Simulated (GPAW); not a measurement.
An input for GPAW 26.7.0 (BAs (honeycomb monolayer)):

```python
import json
import numpy as np
from gpaw.mpi import world
from gpaw.response.g0w0 import G0W0

gw = G0W0('full.gpw',
    filename='gw',
    kpts=[0, 9],
    bands=(2, 6),
    ecut=30,
    nbands=42,
    truncation='2D',
    integrate_gamma='sphere',
    q0_correction=True,
    frequencies={'type': 'nonlinear', 'domega0': 0.15, 'omega2': 15.0},
    eta=0.1,
    nblocksmax=True)
gw.calculate()
res = {mode: {k: v for k, v in r.items() if k != 'sigma_eskwn'}
       for mode, r in gw.all_results.items()}

if world.rank == 0:
    with open('result.json', 'w') as f:
        json.dump(res, f, default=lambda x: x.tolist())
```

```sh
mpirun -n 8 gpaw python run.py
```

The stored states that it reads are on a 12×12×1 mesh. The cell holds 2 atoms: 1 B and 1 As. Its edges and angles: a = 3.391 Å, b = 3.391 Å, c = 11.400 Å, α = 90.0°, β = 90.0°, γ = 120.0°. Vacuum lies along c.

How long will it take on 8 MPI ranks of Intel Xeon 6975P-C (Granite Rapids), shared host, and how much memory?

It took 50 s; on shared hardware allow 25 s to 1.7 min. Peak host memory was 2.3 GiB.

The screening grows as filled bands × empty bands × pairs of k points, times the square of the screening basis for the matrix.

[Paths, hosts, dates, memory and timing lines, banners, echoed tables and standing remarks are left out of the program output.]

[Logs are printed without paths, hosts, clocks, repeated set-up lines and the standing remarks that a program may print on its own settings, such as how far it seeks lower states.]

[Runs of the session that timed out or met a known fault of the program may be left out.]

[Hosts, paths, dates, database ids (printed as entryN), source tags and the programs' standing remarks are cut or masked in the printed files.]
